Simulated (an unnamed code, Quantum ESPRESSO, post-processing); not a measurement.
# Ballistic transmission: C2 chain between two Ir chains, part 4 of 4

Aim: the zero-bias transmission with pwcond for this junction: C2 chain between two Ir chains.

Quantum ESPRESSO 7.5; plane-wave DFT, LDA, GBRV ultrasoft pseudopotentials; cross-check by the unnamed code with PAW datasets.

So far. Step 3 (The open system): The run is unpolarised; a magnetic state was not tried, may lie lower and would change T. Step 3 (The open system): At no point does T exceed the number of channels. That doesn't clear the run: at some energies its lead has fewer channels than the second code's.

## (6) Cross-check with the unnamed code

A second code with its own PAW datasets, on the same atoms.

Level of this step: plane-wave DFT, LDA, unnamed-code PAW (unnamed code).

The input, input.yaml:

```yaml
crystal:
  lattice:
    - [7.5, 0.0, 0.0]
    - [0.0, 7.5, 0.0]
    - [0.0, 0.0, 34.647]
  atoms:
    - { symbol: Ir, position: [0.5, 0.5, 0.0] }
    - { symbol: Ir, position: [0.5, 0.5, 0.0663838139] }
    - { symbol: Ir, position: [0.5, 0.5, 0.1327676278] }
    - { symbol: Ir, position: [0.5, 0.5, 0.1991514417] }
    - { symbol: Ir, position: [0.5, 0.5, 0.2655352556] }
    - { symbol: Ir, position: [0.5, 0.5, 0.3319190695] }
    - { symbol: Ir, position: [0.5, 0.5, 0.3983028834] }
    - { symbol: C, position: [0.5, 0.5, 0.4490576385] }
    - { symbol: C, position: [0.5, 0.5, 0.4845585476] }
    - { symbol: Ir, position: [0.5, 0.5, 0.5353133027] }
    - { symbol: Ir, position: [0.5, 0.5, 0.6016971166] }
    - { symbol: Ir, position: [0.5, 0.5, 0.6680809305] }
    - { symbol: Ir, position: [0.5, 0.5, 0.7344647444] }
    - { symbol: Ir, position: [0.5, 0.5, 0.8008485583] }
    - { symbol: Ir, position: [0.5, 0.5, 0.8672323722] }
    - { symbol: Ir, position: [0.5, 0.5, 0.9336161861] }
kpoints:
  mp_grid: { grid: [1, 1, 4] }
hamiltonian:
  xc: lda
scf:
  occupations: { method: fermi_dirac, width: 0.1 }
  convergence: { dr2_threshold: 1.0e-08 }
output:
  transmission:
    leads: [[0, 1]]
    e_range: [-2.0, 2.0]
    de: 0.05
    kmesh: [1, 1]
    reduced_basis: true
  write_potential: true
  write_density: true
  volumetric_format: npy
```

The run is started by

```bash
$ dft run input.yaml --threads 4 --pin off --max-ram 8192MiB --backend cpu --events-out ev --progress --plain --runs-dir out
```

Numbers of over 12 decimals in the logs are rounded to 6 here.

The program printed:

```text
Engine: dft, aarch64-unknown-linux-gnu
Pseudopotentials: kind: paw
Pseudopotential: Ir, paw, valence charge 17, recommended cutoff 420 eV (normal), Ir.paw
Pseudopotential: C, paw, valence charge 4, recommended cutoff 420 eV (normal), C.paw
Functional definition: SPW92
  exchange = slater_x
  correlation = pw_c
Crystal: 16 atoms, lattice volume = 1948.894 Å³
Basis set: ecut = 420 eV, 38195 PW (Γ)
Bands: 148, of which v1, the nominal top of the filled ones, is band 123 counted from 1 (122 counted from 0)
Symmetry: 16 space group operations
Space group: P4/mmm (ITA 123), of the structure as read, at distance tolerance 1.2e-4 Å
k-points: 3 of 4
Non-local potential: Ir, projectors of the file, l = 0: 3, l = 1: 2, l = 2: 2, l = 3: 1
Non-local potential: C, projectors of the file, l = 0: 2, l = 1: 2, l = 2: 1
PAW form: soft (Blöchl's): semilocal exchange-correlation on the pseudo side does not see the compensation charge
PAW frozen core: Ir, regenerated for the run's functional, and the local potential with it (the file was generated under x = pbe(κ = 0.804, μ = 0.219515), c = pbe(β = 0.066725))
PAW frozen core: C, regenerated for the run's functional, and the local potential with it (the file was generated under x = pbe(κ = 0.804, μ = 0.219515), c = pbe(β = 0.066725))
PAW one-centre angular grid: Ir, 590 points (default); XC on 64 Gauss nodes
PAW one-centre angular grid: C, 110 points (default); XC on 64 Gauss nodes
Initial density: superposition of atomic densities (neutral atoms: chi_scale 0, normalization atom), corrected by the library's trained network
Initial wavefunctions: pseudopotential atomic-orbital guess
Functional: x = slater, c = lda
SCF iter   1: F=—  HF=-163704.782960 eV  |F-HF|=—  |Δ(HF+E_count)|=         —  Δρ=1.04e-2  dr2=1.45e0  ethr=1.77e-3  ⟨swp⟩=6.0  Hψ=1624  notcnv=0
preconditioner: auto → LDOS  [metal: Δε(μ)=0.073 eV  Ē_g=3.905 eV  σ=0.100 eV  W_gap=0.18  n_scr=248 (ndim 8)  ℏωp=9.7 eV  f_vac=0.684  D(μ)=48.96/eV (n_scr^D=330)  β→1.0]
SCF iter   2: F=—  HF=-163704.770382 eV  |F-HF|=—  |Δ(HF+E_count)|=   1.26e-2  Δρ=5.17e-3  dr2=5.59e-1  ethr=5.89e-4  ⟨swp⟩=2.0  Hψ=780  notcnv=0  defer=6
SCF iter   3: F=—  HF=-163704.681082 eV  |F-HF|=—  |Δ(HF+E_count)|=   8.93e-2  Δρ=2.06e-3  dr2=1.35e-1  ethr=2.27e-4  ⟨swp⟩=2.0  Hψ=806  notcnv=0  defer=6
SCF iter   4: F=—  HF=-163704.652429 eV  |F-HF|=—  |Δ(HF+E_count)|=   2.87e-2  Δρ=5.98e-4  dr2=8.02e-3  ethr=5.50e-5  ⟨swp⟩=2.0  Hψ=701  notcnv=0  defer=6
SCF iter   5: F=—  HF=-163704.651413 eV  |F-HF|=—  |Δ(HF+E_count)|=   1.02e-3  Δρ=2.71e-4  dr2=3.97e-3  ethr=3.26e-6  ⟨swp⟩=2.0  Hψ=629  notcnv=0  defer=6
SCF iter   6: F=—  HF=-163704.651304 eV  |F-HF|=—  |Δ(HF+E_count)|=   1.08e-4  Δρ=1.71e-4  dr2=1.19e-3  ethr=1.61e-6  ⟨swp⟩=1.0  Hψ=438  notcnv=0  defer=6
SCF iter   7: F=—  HF=-163704.651264 eV  |F-HF|=—  |Δ(HF+E_count)|=   3.99e-5  Δρ=6.92e-5  dr2=2.30e-4  ethr=4.82e-7  ⟨swp⟩=1.0  Hψ=438  notcnv=0  defer=6
SCF iter   8: F=—  HF=-163704.651266 eV  |F-HF|=—  |Δ(HF+E_count)|=   1.79e-6  Δρ=2.31e-5  dr2=1.93e-5  ethr=9.35e-8  ⟨swp⟩=1.7  Hψ=525  notcnv=0  defer=6
SCF iter   9: F=—  HF=-163704.649429 eV  |F-HF|=—  |Δ(HF+E_count)|=   1.84e-3  Δρ=6.17e-6  dr2=1.34e-6  ethr=7.85e-9  ⟨swp⟩=2.0  Hψ=569  notcnv=0  defer=6
SCF iter  10: F=—  HF=-163704.649429 eV  |F-HF|=—  |Δ(HF+E_count)|=   4.40e-8  Δρ=3.13e-6  dr2=4.66e-7  ethr=5.44e-10  ⟨swp⟩=2.0  Hψ=683  notcnv=0  defer=6
SCF iter  11: F=—  HF=-163704.649429 eV  |F-HF|=—  |Δ(HF+E_count)|=   1.06e-8  Δρ=1.77e-6  dr2=1.84e-7  ethr=1.89e-10  ⟨swp⟩=2.0  Hψ=515  notcnv=0  defer=6
SCF iter  12: F=—  HF=-163704.649429 eV  |F-HF|=—  |Δ(HF+E_count)|=   4.60e-9  Δρ=7.61e-7  dr2=2.47e-8  ethr=7.49e-11  ⟨swp⟩=1.0  Hψ=438  notcnv=0  defer=6
SCF iter  13: F=-163704.649429 eV  HF=-163704.649429 eV  |F-HF|=5.50e-9  |Δ(HF+E_count)|=  4.07e-10  Δρ=3.88e-7  dr2=6.14e-9  ethr=4.07e-12  ⟨swp⟩=9.0  Hψ=956  notcnv=0
SCF 1 converged in 13 iterations: F = -163704.649429 eV  dr2 = 6.14e-9
  greatest PAW one-centre occupation: 1.000 electrons in one spin orbital (limit 2), on the Ir atom at site 12 (counted from 0), in its partial waves of l = 0
transmission: 43 of 258 steps passed
transmission: 86 of 258 steps passed
[...]
transmission: 258 of 258 steps passed
SCF converged after 13 iterations
Free energy (F): -163704.649429 eV
Harris-Foulkes:  -163704.649429 eV  (|F-HF|=5.50e-9)
Internal energy: -163703.104674 eV  (E = F + TS)
E sigma→0 (E₀):  -163703.877051 eV
Entropy (-TS):   -1.544755 eV (-96.547 meV/atom)
Fermi energy:    -2.891822 eV
--- Per-component energies (eV) ---
  E_band       = -7642.480359
  E_kinetic    = 8851.903297
  E_local      = -67417.543599  (includes V_loc(G=0)·N_el)
  E_nonlocal   = 1234.294924
  E_hartree    = 28638.189174
  E_xc         = -3745.979361
  E_vxc        = -4213.312337  (∫ρ·V_xc dr)
  E_paw        = -125545.544096  (= ΣΔE_a)
  E_vpaw       = -3374.201990  (= ΣTr[D̂ρ^β])
  E_aug_tail   = 0.000762  (compensation charges beyond the density's cutoff)
  E_ewald      = -5724.313871
  E_core_change = 5.888095  (= ΣΔE_core)
  E_smearing   = -1.544755  (= −TS)
  E_closure    = -0.000000  (closes the sum)
  Σ components = -163704.649429   (vs F -163704.649429, Δ=0.00e0)
--- Band table (eV) ---
  k-point 0: bands = [... 119 lower, -3.0663, -2.9651, -2.9638, -2.8934, -2.8923, -2.8471, -2.8462, -2.8417, ... 21 higher]
  k-point 1: bands = [... 119 lower, -3.0648, -2.9664, -2.9650, -2.8927, -2.8916, -2.8473, -2.8464, -2.7776, ... 21 higher]
  k-point 2: bands = [... 119 lower, -2.9662, -2.9064, -2.9064, -2.8946, -2.8946, -2.8919, -2.8909, -2.8476, ... 21 higher]
--- Transmission ---
  basis      : 497 plane waves across, 43 finite elements along
  points     : 1, standing for a mesh of 1 x 1
  energies   : 81 from -2.000000 to 2.000000 eV about the Fermi level, 0.050000 eV apart; the leads are filled to 0.000000 eV, and channels, transmission and decay are at 0.000000 eV
  crystal 0  : Ir1, at the sites [0, 1], period 2.3000 Å, over 32.20 Å; its Hamiltonian steps by up to 19.1 meV
    offset         : up to 0.0000 Å between an atom of the period and one for which it stands
    channels       : 6.000000e0 a spin
    conductance    : none, the energies end too early or step too widely for 300 K: set another output.transmission.e_range or a lower de, or, where they end at an eighth of basis.ecutwfc, a higher one
  junction   : crystal 0 to crystal 0, -0.45 to 31.89 Å
    transmission   : 2.165827e0 a spin
    error estimate : 9.750473e-4 a spin from the reduction of the transverse basis, at the most 1.094968e-3 at -0.050000 eV
    conductance    : none, the energies end too early or step too widely for 300 K: set another output.transmission.e_range or a lower de, or, where they end at an eighth of basis.ecutwfc, a higher one
```

The job ended after 42 s (4 threads of Arm Neoverse V2, shared host; peak memory 3.7 GiB).

This step gave:

- free energy: -163704.6494 eV
- energy at zero smearing: -163703.8771 eV
- smearing term TS: 1.545 eV
- Fermi energy: -2.892 eV
- symmetry operations: 16
- transmission at the Fermi level, one spin: 2.166
- step of the lead's Hamiltonian over a period: 19.1 meV

Per spin. Table of transmission by energy, zero at the Fermi level:

```
energy (eV)  transmission
      -2.00          2.07
      -1.90          2.08
      -1.80          2.08
      -1.70          2.09
      -1.55          2.09
      -1.45          2.10
      -1.35          2.10
      -1.25          2.11
      -1.15          2.12
      -1.05          2.13
      -0.90          2.14
      -0.80          2.14
      -0.70          2.14
      -0.60          2.14
      -0.50          2.14
      -0.40          2.15
      -0.25          2.16
      -0.15          2.17
      -0.05          2.17
       0.00          2.17
       0.05          2.16
       0.15          2.16
       0.25          2.15
       0.40          2.15
       0.50          2.14
       0.60          2.14
       0.70          2.14
       0.80          2.13
       0.90          2.12
       1.05          2.07
       1.15          2.06
       1.25          2.05
       1.35          2.03
       1.45          2.01
       1.55          1.99
       1.70          1.93
       1.80          1.87
       1.90          1.77
       2.00          1.47
```

Per spin. The open channels by energy, zero at the Fermi level:

```
energy (eV)  open channels
     -2.000              4
     -1.800              4
     -1.600              4
     -1.400              6
     -1.200              6
     -1.000              6
     -0.800              6
     -0.600              6
     -0.400              6
     -0.200              6
      0.000              6
      0.200              4
      0.400              4
      0.600              4
      0.800              4
      1.000              3
      1.200              3
      1.400              3
      1.600              3
      1.800              3
      2.000              3
```

The unnamed code finds T = 2.17 against pwcond's 2.18.

## (7) All levels side by side

All levels:

```
                   step  T at the Fermi level (per spin)  conductance (G0)  r.m.s. T(E) from the first  CPU time of the step (s)  peak memory (GiB)
                unnamed                            2.166                 -                           0                     159.5              3.727
                 pwcond                            2.178             2.178                      0.3121                         -                  -
pwcond, changed setting                            2.178             2.178                       0.312                         -                  -
```

Per spin. Table of transmission by energy, zero at the Fermi level:

```
energy (eV)  unnamed  pwcond  pwcond, changed setting
      -2.00    2.07  0.0822                   0.0822
      -1.80    2.08    2.08                     2.08
      -1.60    2.09    2.09                     2.09
      -1.40    2.10    2.10                     2.10
      -1.20    2.12    2.11                     2.11
      -1.00    2.13    2.12                     2.12
      -0.90    2.14    2.14                     2.14
      -0.70    2.14    2.13                     2.13
      -0.50    2.14    2.13                     2.14
      -0.30    2.16    2.16                     2.16
      -0.10    2.17    2.18                     2.18
       0.00    2.17    2.18                     2.18
       0.10    2.16    2.16                     2.16
       0.30    2.15    2.15                     2.15
       0.50    2.14    2.15                     2.15
       0.70    2.14    2.14                     2.14
       0.90    2.12    2.12                     2.12
       1.00    2.08    2.09                     2.09
       1.20    2.05    2.06                     2.06
       1.40    2.02    2.03                     2.03
       1.60    1.97    1.98                     1.98
       1.80    1.87    1.86                     1.86
       2.00    1.47    1.32                     1.33
```

## (8) By hand

G = 2.18 × 77.48 µS = 169 µS a cell, a resistance of 5.92 kΩ.

## (9) Summary of results

| Quantity | Value |
| --- | --- |
| conductance from T at the Fermi level, a cell (G₀ = 2e²/h) | 2.18 G₀ |
| lead channels per spin | 6.00 |
| the same conductance by the unnamed code | 2.17 G₀ |

The junction conducts 2.18 G₀ a cell at the Fermi level (LDA, GBRV ultrasoft). At the Fermi level the junction passes 36 % of what the leads offer. At the Fermi level pwcond and the unnamed code differ by 0.58 %, a close match. Over -2 to 2 eV, T lies between 0.082 and 2.2 per spin. pwcond's lead, cut out of the junction cell, has fewer channels than the unnamed code's near -2 eV, so its T is in doubt there. The geometry is as built, not relaxed, and the leads are short. The chain ran without spin polarisation; chains of d metals can be magnetic. Spin-orbit coupling is left out; depending on the atoms that carry the levels of interest, it can split and shift them by tenths of an eV to an eV or more.

[Logs are printed without paths, hosts, clocks, repeated set-up lines and the standing remarks that a program may print on its own settings, such as how far it seeks lower states.]

[Hosts, paths, dates, database ids (printed as entryN), source tags and the programs' standing remarks are cut or masked in the printed files.]

[Maps of the electrostatic potential energy from the unnamed code leave out the sawtooth potential of an applied field or a dipole correction, so their vacuum need not be flat; planar profiles and work functions include it.]
